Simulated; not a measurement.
**Alpha-Ga2Se3 ferroelectric layer monolayer in a perpendicular field**

Aim: how the alpha-Ga2Se3 ferroelectric layer monolayer screens a field along its normal, and what the field does to its bands. A positive field points along +c.

Method: plane-wave DFT, PBE-D3(BJ), built-in PAW (set soft_1); PAW set soft_1.

## Step 1: The starting structure

The cell holds 5 atoms: 3 Se and 2 Ga. Cell: a = 3.840 Å, b = 3.840 Å, c = 44.170 Å, α = 90.0°, β = 90.0°, γ = 120.0°. Vacuum lies along c.

## Step 2: Relaxation

The starting cell is a guess, so the in-plane lattice and the atoms are relaxed first, with the slab cut off from its images along the normal.

File input.yaml:

```yaml
crystal:
  lattice:
    - [3.84, 0.0, 0.0]
    - [-1.92, 3.3255375505, 0.0]
    - [0.0, 0.0, 44.1701484463]
  atoms:
    - { symbol: Se, position: [0.0, 0.0, 0.425626824] }
    - { symbol: Ga, position: [0.3333333333, 0.6666666667, 0.4536891258] }
    - { symbol: Se, position: [0.3333333333, 0.6666666667, 0.5084772595] }
    - { symbol: Ga, position: [0.6666666667, 0.3333333333, 0.5460735201] }
    - { symbol: Se, position: [0.0, 0.0, 0.574373176] }
  periodic: [true, true, false]
kpoints:
  mp_grid: { grid: [12, 12, 1] }
hamiltonian:
  xc: pbe
  dispersion: d3bj
  pseudopotentials: { kind: paw, paw: { folder: soft_1 } }
scf:
  occupations: { method: fermi_dirac, width: 0.05 }
  convergence: { dr2_threshold: 1.0e-09 }
relax:
  f_tol: 0.004
  max_steps: 90
  cell: {}
output:
  write_potential: true
  write_density: true
  volumetric_format: npy
```

Started as:

```sh
$ dft run input.yaml --threads 2 --pin off --max-ram 3072MiB --backend cpu --events-out ev --progress --plain --runs-dir out
```

Numbers of over 12 decimals in the logs are rounded to 6 here.

The log of the run:

```text
Warning: relax.cell: scf.convergence.dr2_threshold = 1e-9 eV is looser than the 1.82103044212e-10 eV advised for a relaxation that steers and ends on the stress (1e-10 eV for each atom of the cell: 5, times the square of relax.cell.stress_2d_tol = 0.05 N/m over 16.6 Å (the atoms' height at the walk's start and 5 Å past either face), 3.017e-2 GPa, over a crystal's default 0.05). What an SCF threshold leaves in a stress goes as its square root, and in the free energy as the threshold itself, and one threshold admits the most on a small cell: [figures from the program's tests cut] Set scf.convergence.dr2_threshold to 1.82103044212e-10 eV or tighter. [rest of the remark cut]
Engine: dft, aarch64-unknown-linux-gnu
Pseudopotentials: kind: paw
Pseudopotential: Se, paw, valence charge 16, recommended cutoff 420 eV (normal), soft_1/Se.paw
Pseudopotential: Ga, paw, valence charge 13, recommended cutoff 420 eV (normal), soft_1/Ga.paw
Functional definition: PBE
  parameter kappa = 0.804
  parameter beta = 0.066725
  exchange = pbe_x(kappa = kappa, mu = beta*pi^2/3)
  correlation = pbe_c(beta = beta)
Crystal: 5 atoms, lattice volume = 564.056 Å³
Basis set: ecut = 420 eV, 10983 PW (Γ), exchange–correlation on 54×54×600 points (8 copies of the dense FFT grid, shifted against one another)
Bands: 45, of which v1, the nominal top of the filled ones, is band 37 counted from 1 (36 counted from 0)
Symmetry: 6 space group operations
Space group: P3m1 (ITA 156), of the structure as read, at distance tolerance 8.3e-5 Å
k-points: 19 of 144 (time reversal used)
Non-local potential: Se, projectors of the file, l = 0: 2, l = 1: 2, l = 2: 3, l = 3: 1
Non-local potential: Ga, projectors of the file, l = 0: 2, l = 1: 2, l = 2: 3, l = 3: 1
PAW form: soft (Blöchl's): semilocal exchange-correlation on the pseudo side does not see the compensation charge
PAW one-centre angular grid: Se, 590 points (default); XC on 64 Gauss nodes
PAW one-centre angular grid: Ga, 590 points (default); XC on 64 Gauss nodes
Initial density: superposition of atomic densities (neutral atoms: chi_scale 0, normalization atom)
Initial wavefunctions: pseudopotential atomic-orbital guess
Functional: x = pbe(κ = 0.804, μ = 0.219515), c = pbe(β = 0.066725)
iter 1 solved again at ethr=2.94e-3 eV; its pass at ethr=3.10e-3 eV (dr2=2.17e0 eV) is discarded
SCF iter   1: F=—  HF=-23977.490253 eV  |F-HF|=—  |Δ(HF+E_count)|=         —  Δρ=1.71e-2  dr2=2.18e0  ethr=2.94e-3  ⟨swp⟩=1.3  Hψ=5561  notcnv=0
preconditioner: auto → Resta (q_TF=auto, 1.945 Å⁻¹)  ε∞=1.6  [insulator: Δε(μ)=1.489 eV  Ē_g=13.732 eV  σ=0.050 eV  W_gap=1.00  n_scr=68 (ndim 8)  ℏωp=10.4 eV  f_vac=0.765  D(μ)=0.00/eV (n_scr^D=0)  ε∞_Penn≈1.6  vacuum switching on, ρ_ref=1.4e-2 e/Å³]
SCF iter   2: F=—  HF=-23977.364232 eV  |F-HF|=—  |Δ(HF+E_count)|=   1.26e-1  Δρ=9.63e-3  dr2=5.57e0  ethr=2.94e-3  ⟨swp⟩=4.8  Hψ=2598  notcnv=0  defer=54  recentre
preconditioner: auto → LDOS  [insulator: Δε(μ)=0.245 eV  Ē_g=13.881 eV  σ=0.050 eV  W_gap=0.83  n_scr=68 (ndim 8)  ℏωp=10.4 eV  f_vac=0.767  D(μ)=0.42/eV (n_scr^D=4)  ε∞_Penn≈1.6  β→1.0]
SCF iter   3: F=—  HF=-23977.140546 eV  |F-HF|=—  |Δ(HF+E_count)|=   2.24e-1  Δρ=9.61e-3  dr2=1.07e0  ethr=2.94e-3  ⟨swp⟩=4.4  Hψ=1347  notcnv=0  defer=40
SCF iter   4: F=—  HF=-23977.078890 eV  |F-HF|=—  |Δ(HF+E_count)|=   6.17e-2  Δρ=2.92e-3  dr2=2.83e-1  ethr=1.45e-3  ⟨swp⟩=3.6  Hψ=1296  notcnv=0  defer=55
SCF iter   5: F=—  HF=-23977.029188 eV  |F-HF|=—  |Δ(HF+E_count)|=   4.97e-2  Δρ=1.21e-3  dr2=3.85e-2  ethr=3.83e-4  ⟨swp⟩=4.5  Hψ=1494  notcnv=0  defer=53
SCF iter   6: F=—  HF=-23977.023776 eV  |F-HF|=—  |Δ(HF+E_count)|=   5.41e-3  Δρ=3.81e-4  dr2=5.65e-4  ethr=5.20e-5  ⟨swp⟩=3.4  Hψ=1389  notcnv=0  defer=45
SCF iter   7: F=—  HF=-23977.023955 eV  |F-HF|=—  |Δ(HF+E_count)|=   1.79e-4  Δρ=1.29e-4  dr2=8.58e-5  ethr=7.64e-7  ⟨swp⟩=3.3  Hψ=1751  notcnv=0  defer=45
SCF iter   8: F=—  HF=-23977.023935 eV  |F-HF|=—  |Δ(HF+E_count)|=   1.97e-5  Δρ=3.33e-5  dr2=4.32e-6  ethr=1.16e-7  ⟨swp⟩=2.6  Hψ=1409  notcnv=0  defer=45
SCF iter   9: F=—  HF=-23977.023921 eV  |F-HF|=—  |Δ(HF+E_count)|=   1.36e-5  Δρ=8.05e-6  dr2=1.29e-6  ethr=5.84e-9  ⟨swp⟩=2.9  Hψ=1570  notcnv=0  defer=45
SCF iter  10: F=—  HF=-23977.023921 eV  |F-HF|=—  |Δ(HF+E_count)|=   2.85e-8  Δρ=4.45e-6  dr2=6.48e-7  ethr=1.74e-9  ⟨swp⟩=2.4  Hψ=1452  notcnv=0  defer=45
SCF iter  11: F=—  HF=-23977.023921 eV  |F-HF|=—  |Δ(HF+E_count)|=   2.59e-8  Δρ=1.93e-6  dr2=4.51e-8  ethr=8.75e-10  ⟨swp⟩=2.0  Hψ=948  notcnv=0  defer=45
SCF iter  12: F=—  HF=-23977.023921 eV  |F-HF|=—  |Δ(HF+E_count)|=   5.04e-9  Δρ=7.15e-7  dr2=5.36e-9  ethr=6.09e-11  ⟨swp⟩=2.9  Hψ=1317  notcnv=0  defer=45
SCF iter  13: F=—  HF=-23977.023921 eV  |F-HF|=—  |Δ(HF+E_count)|=   3.57e-9  Δρ=3.21e-7  dr2=3.49e-9  ethr=1.35e-12  ⟨swp⟩=10.1  Hψ=5709  notcnv=0
SCF iter  14: F=-23977.023921 eV  HF=-23977.023921 eV  |F-HF|=5.46e-11  |Δ(HF+E_count)|=   1.36e-9  Δρ=9.64e-8  dr2=9.63e-11  ethr=1.35e-12  ⟨swp⟩=7.0  Hψ=5083  notcnv=0
SCF 1 converged in 14 iterations: F = -23977.023921 eV  dr2 = 9.63e-11
  greatest PAW one-centre occupation: 1.000 electrons in one spin orbital (limit 2), on the Se atom at site 4 (counted from 0), in its partial waves of l = 2
relax step   1: F+E_penalty+E_count = -23977.02392142 eV  Δ(F+E_penalty+E_count) = +0.000e0 eV  max|allowed force component| = 7.771e-1 eV/Å  Δτ_max = 0.0000 Å  P = -2.501 N/m  Ω = 564.056 Å³  fix = [c, alpha, beta]  reactions: c -0.000 N/m  (14 SCF iters, accepted)
Crystal: 5 atoms, lattice volume = 558.683 Å³
Basis set: ecut = 420 eV, 10899 PW (Γ), exchange–correlation on 54×54×600 points (8 copies of the dense FFT grid, shifted against one another)
Initial density: handed on by an earlier stage of this run
Initial wavefunctions: those handed on with the density
iter 1 solved again at ethr=2.59e-4 eV; its pass at ethr=3.10e-3 eV (dr2=1.91e-1 eV) is discarded
SCF iter   1: F=—  HF=-23977.130270 eV  |F-HF|=—  |Δ(HF+E_count)|=         —  Δρ=6.27e-3  dr2=1.92e-1  ethr=2.59e-4  ⟨swp⟩=3.7  Hψ=4377  notcnv=0
preconditioner: auto → Resta (q_TF=auto, 1.948 Å⁻¹)  ε∞=1.5  [insulator: Δε(μ)=1.079 eV  Ē_g=14.350 eV  σ=0.050 eV  W_gap=1.00  n_scr=68 (ndim 8)  ℏωp=10.4 eV  f_vac=0.778  D(μ)=0.00/eV (n_scr^D=0)  ε∞_Penn≈1.5  vacuum switching on, ρ_ref=1.5e-2 e/Å³]
SCF iter   2: F=—  HF=-23977.193467 eV  |F-HF|=—  |Δ(HF+E_count)|=   6.32e-2  Δρ=4.02e-3  dr2=1.11e0  ethr=2.59e-4  ⟨swp⟩=5.3  Hψ=2425  notcnv=0  defer=46  recentre
[...]
SCF iter   3: F=—  HF=-23977.130629 eV  |F-HF|=—  |Δ(HF+E_count)|=   6.34e-3  Δρ=1.32e-3  dr2=1.19e-2  ethr=2.67e-5  ⟨swp⟩=3.6  Hψ=1372  notcnv=0  defer=45
SCF iter   4: F=—  HF=-23977.129606 eV  |F-HF|=—  |Δ(HF+E_count)|=   1.02e-3  Δρ=7.37e-4  dr2=1.17e-3  ethr=1.61e-5  ⟨swp⟩=2.7  Hψ=1043  notcnv=0  defer=43
SCF iter   5: F=—  HF=-23977.129669 eV  |F-HF|=—  |Δ(HF+E_count)|=   6.31e-5  Δρ=1.21e-4  dr2=6.24e-5  ethr=1.58e-6  ⟨swp⟩=3.0  Hψ=1587  notcnv=0  defer=43
SCF iter   6: F=—  HF=-23977.129670 eV  |F-HF|=—  |Δ(HF+E_count)|=   1.06e-6  Δρ=3.18e-5  dr2=6.34e-6  ethr=8.43e-8  ⟨swp⟩=2.7  Hψ=1462  notcnv=0  defer=43
SCF iter   7: F=—  HF=-23977.129657 eV  |F-HF|=—  |Δ(HF+E_count)|=   1.27e-5  Δρ=1.07e-5  dr2=7.92e-7  ethr=8.57e-9  ⟨swp⟩=2.8  Hψ=1431  notcnv=0  defer=44
SCF iter   8: F=—  HF=-23977.129657 eV  |F-HF|=—  |Δ(HF+E_count)|=   1.15e-7  Δρ=6.45e-6  dr2=1.17e-7  ethr=1.07e-9  ⟨swp⟩=2.7  Hψ=1527  notcnv=0  defer=44
SCF iter   9: F=—  HF=-23977.129657 eV  |F-HF|=—  |Δ(HF+E_count)|=   2.45e-8  Δρ=1.60e-6  dr2=6.87e-9  ethr=1.58e-10  ⟨swp⟩=2.7  Hψ=1307  notcnv=0  defer=44
SCF iter  10: F=—  HF=-23977.129657 eV  |F-HF|=—  |Δ(HF+E_count)|=   7.50e-9  Δρ=4.06e-7  dr2=1.00e-9  ethr=9.28e-12  ⟨swp⟩=3.0  Hψ=1539  notcnv=0  defer=44
SCF iter  11: F=-23977.129657 eV  HF=-23977.129657 eV  |F-HF|=3.57e-10  |Δ(HF+E_count)|=  2.11e-10  Δρ=1.62e-7  dr2=1.91e-10  ethr=1.35e-12  ⟨swp⟩=9.3  Hψ=5556  notcnv=0
SCF 3 converged in 11 iterations: F = -23977.129657 eV  dr2 = 1.91e-10
relax step   3: F+E_penalty+E_count = -23977.12965733 eV  Δ(F+E_penalty+E_count) = -1.950e-2 eV  max|allowed force component| = 1.440e-1 eV/Å  Δτ_max = 0.0610 Å  P = -0.344 N/m  Ω = 552.950 Å³  energy of the carried Pulay correction = +3.895e-4 eV  fix = [c, alpha, beta]  reactions: c -0.000 N/m  (11 SCF iters, accepted)
[...]
relax step   4: F+E_penalty+E_count = -23977.13133947 eV  Δ(F+E_penalty+E_count) = -1.682e-3 eV  max|allowed force component| = 5.515e-2 eV/Å  Δτ_max = 0.0052 Å  P = -0.132 N/m  Ω = 550.837 Å³  energy of the carried Pulay correction = +4.644e-4 eV  fix = [c, alpha, beta]  reactions: c -0.000 N/m  (9 SCF iters, accepted)
[...]
relax step   5: F+E_penalty+E_count = -23977.13165882 eV  Δ(F+E_penalty+E_count) = -3.194e-4 eV  max|allowed force component| = 2.290e-3 eV/Å  Δτ_max = 0.0038 Å  P = -0.011 N/m  Ω = 549.886 Å³  energy of the carried Pulay correction = +4.983e-4 eV  fix = [c, alpha, beta]  reactions: c -0.000 N/m  (8 SCF iters, accepted)
Initial wavefunctions: pseudopotential atomic-orbital guess (no wavefunctions were taken with the density)
iter 1 solved again at ethr=8.57e-7 eV; its pass at ethr=3.10e-3 eV (dr2=6.34e-4 eV) is discarded
SCF iter   1: F=—  HF=-23977.131130 eV  |F-HF|=—  |Δ(HF+E_count)|=         —  Δρ=1.47e-5  dr2=4.04e-7  ethr=8.57e-7  ⟨swp⟩=4.9  Hψ=7249  notcnv=0
eigensolver tolerance schedule: the retry pair's looser diagonalisation over-reported the residual by 1567.81 of it (diagonalisation noise at 0.77 of the residual, at the tolerance the schedule requests for it); recorded, not acted on — ethr = c·dr2/N_el stays at c = 1.0e-1
preconditioner: auto → Resta (q_TF=auto, 1.953 Å⁻¹)  ε∞=1.5  [insulator: Δε(μ)=1.041 eV  Ē_g=14.270 eV  σ=0.050 eV  W_gap=1.00  n_scr=56 (ndim 8)  ℏωp=10.5 eV  f_vac=0.774  D(μ)=0.00/eV (n_scr^D=0)  ε∞_Penn≈1.5  vacuum switching on, ρ_ref=1.5e-2 e/Å³]
SCF iter   2: F=—  HF=-23977.131117 eV  |F-HF|=—  |Δ(HF+E_count)|=   1.30e-5  Δρ=1.39e-5  dr2=4.71e-7  ethr=5.46e-10  ⟨swp⟩=4.0  Hψ=2464  notcnv=0
SCF iter   3: F=—  HF=-23977.131117 eV  |F-HF|=—  |Δ(HF+E_count)|=   2.30e-8  Δρ=2.56e-6  dr2=9.55e-8  ethr=5.46e-10  ⟨swp⟩=2.0  Hψ=1499  notcnv=0
SCF iter   4: F=—  HF=-23977.131117 eV  |F-HF|=—  |Δ(HF+E_count)|=   1.55e-8  Δρ=2.26e-6  dr2=5.07e-7  ethr=1.29e-10  ⟨swp⟩=3.0  Hψ=1484  notcnv=0  recentre
SCF iter   5: F=—  HF=-23977.131117 eV  |F-HF|=—  |Δ(HF+E_count)|=   4.61e-8  Δρ=5.08e-7  dr2=1.75e-8  ethr=1.29e-10  ⟨swp⟩=2.0  Hψ=964  notcnv=0
SCF iter   6: F=-23977.131117 eV  HF=-23977.131117 eV  |F-HF|=9.09e-11  |Δ(HF+E_count)|=   1.83e-9  Δρ=2.72e-7  dr2=4.57e-10  ethr=1.35e-12  ⟨swp⟩=12.6  Hψ=6906  notcnv=0
SCF 6 converged in 6 iterations: F = -23977.131117 eV  dr2 = 4.57e-10
relax step   6: F+E_penalty+E_count = -23977.13111742 eV  Δ(F+E_penalty+E_count) = +5.414e-4 eV  max|allowed force component| = 2.254e-3 eV/Å  Δτ_max = 0.0000 Å  P = -0.009 N/m  Ω = 549.886 Å³  fix = [c, alpha, beta]  reactions: c -0.000 N/m  stress off target by 9.00e-3 N/m on what of the cell is left free  SCF on the basis re-selected at this cell (its energy is not comparable with the rows above)  (6 SCF iters)
basis re-selected at this cell: Δ(F+E_penalty+E_count) = +5.414e-4 eV, ΔP = +0.002 N/m vs the last step (what re-selecting the basis moved, of the pressure what is left beyond the Pulay correction that the steps carried, after the strain that the cell walked since its last selection, with what the two solves' SCF thresholds leave and, on support functions, any second-order correction that the steps lacked; it is no m [...]
SCF converged after 6 iterations
Free energy (F): -23977.131117 eV
Harris-Foulkes:  -23977.131117 eV  (|F-HF|=9.09e-11)
Internal energy: -23977.131116 eV  (E = F + TS)
E sigma→0 (E₀):  -23977.131116 eV
Entropy (-TS):   -0.000002 eV (-0.000 meV/atom)
Fermi energy:    -4.854481 eV
--- Per-component energies (eV) ---
  E_band       = -2243.633365
  E_kinetic    = 554.909337
  E_local      = -339003.020219  (includes V_loc(G=0)·N_el)
  E_nonlocal   = -1247.098101
  E_hartree    = 169608.799342
  E_xc         = -380.830646
  E_vxc        = -381.669323  (∫ρ·V_xc dr)
  E_paw        = -10376.621871  (= ΣΔE_a)
  E_vpaw       = -1384.355733  (= ΣTr[D̂ρ^β])
  E_aug_tail   = -0.001541  (compensation charges beyond the density's cutoff)
  E_ewald      = 156868.022401
  E_disp       = -1.289817  (pairwise vdW)
  E_smearing   = -0.000002  (= −TS)
  E_closure    = 0.000000  (closes the sum)
  Σ components = -23977.131117   (vs F -23977.131117, Δ=0.00e0)
--- Forces (eV/Å), atoms counted from 1 ---
  atom   1  Se     0.00000000     0.00000000    -0.00113600
  atom   2  Ga     0.00000000     0.00000000     0.00043799
  atom   3  Se    -0.00000000     0.00000000     0.00225361
  atom   4  Ga     0.00000000    -0.00000000    -0.00209770
  atom   5  Se    -0.00000000    -0.00000000     0.00054222
  max |Σ_I F_I| component: 1.13e-7 eV/Å
--- 2D stress c σ (N/m, compression-positive) ---
       -0.008998      -0.000000      -0.000000
       -0.000000      -0.008998      -0.000000
       -0.000000      -0.000000      -0.000000
  P = ½ c Tr σ = -0.0090 N/m
--- Band table (eV; the first three rows and the last of 19) ---
  k-point 0: bands = [... 33 lower, -5.7665, -5.7665, -5.6296, -5.6296, -4.3854, -3.3747, -1.7060, -1.0239, ... 4 higher]
  k-point 1: bands = [... 33 lower, -6.3988, -6.0727, -5.8471, -5.4716, -3.9357, -2.9683, -1.4294, -1.2407, ... 4 higher]
  k-point 2: bands = [... 33 lower, -6.7700, -6.5039, -6.3441, -5.4261, -3.4394, -2.6913, -1.7047, -0.8527, ... 4 higher]
  k-point 18: bands = [... 33 lower, -8.2740, -7.9030, -7.4733, -5.9685, -3.4719, -2.9232, -1.2959, -0.4161, ... 4 higher]
  the weakly bound empty levels are not read free of the cell's end (no_gap_told)
--- Relaxed structure (5 steps of the walk, 5 accepted, 1 SCFs on fresh bases) ---
  F+E_penalty+E_count = -23977.13111742 eV   max|allowed force component| = 2.254e-3 eV/Å   (the final SCF, on the basis selected at the relaxed cell)
  cell:  # Å, volume = 549.8862 Å³
    - [3.791462, 0.0, 0]
    - [-1.895731, 3.283502, 0]
    - [0, 0, 44.1701484463]
  atoms:
    - { symbol: Se, position: [-1.00656062113178e-17, -3.3306690739077814e-17, 0.428839] }
    - { symbol: Ga, position: [0.333333, 0.666667, 0.454969] }
    - { symbol: Se, position: [0.333333, 0.666667, 0.507994] }
    - { symbol: Ga, position: [0.666667, 0.333333, 0.544025] }
    - { symbol: Se, position: [-1.769406424134433e-17, -3.330669073907782e-17, 0.572413] }
```

The job ended after 2.7 min (2 threads of Arm Neoverse V1, shared host; peak memory 0.9 GiB; 5.3 min of CPU time).

The steps of the relaxation:

```
step  energy less that of the first step (eV)  largest force component (eV/Å)  volume (Å³)
   1                                   0.0000                          0.7771       564.06
   2                                  -0.0862                          0.4451       558.68
   3                                  -0.1057                          0.1440       552.95
   4                                  -0.1074                          0.0551       550.84
   5                                  -0.1077                          0.0023       549.89
  6*                                  -0.1072                          0.0023       549.89
```

Relaxation steps marked * repeat the geometry before them on a plane-wave basis chosen anew for their cell, so energy and pressure can jump there.

The run keeps the 6 symmetry operations that it works with, so distortions that break them were not tested.

```
cell as run  before  after  change
      a (Å)   3.840  3.791  -1.3 %
      b (Å)   3.840  3.791  -1.3 %
```

The atoms that moved most (Å, along periodic axes as changes of fractional coordinates times the final cell, across vacuum about the mean position):

```
atom     dx     dy      dz  length
 Se1  0.000  0.000   0.142   0.142
 Ga4  0.000  0.000  -0.091   0.091
 Se5  0.000  0.000  -0.087   0.087
 Ga2  0.000  0.000   0.057   0.057
 Se3  0.000  0.000  -0.021   0.021
```

The relaxed structure:

```xyz
5
Lattice="3.7915 0.0000 0.0000 -1.8957 3.2835 0.0000 0.0000 0.0000 44.1701" Properties=species:S:1:pos:R:3
Se    0.0000    0.0000   18.9419
Ga    0.0000    2.1890   20.0961
Se    0.0000    2.1890   22.4382
Ga    1.8957    1.0945   24.0296
Se    0.0000    0.0000   25.2835
```

The lattice constant a goes from 3.840 to 3.791 Å.

(Continued in part 2 of 2.)

[Logs are printed without paths, hosts, clocks, repeated set-up lines and the standing remarks that a program may print on its own settings, such as how far it seeks lower states.]

[Hosts, paths, dates, database ids (printed as entryN), source tags and the programs' standing remarks are cut or masked in the printed files.]

[Maps of the electrostatic potential energy from the program leave out the sawtooth potential of an applied field or a dipole correction, so their vacuum need not be flat; planar profiles and work functions include it.]
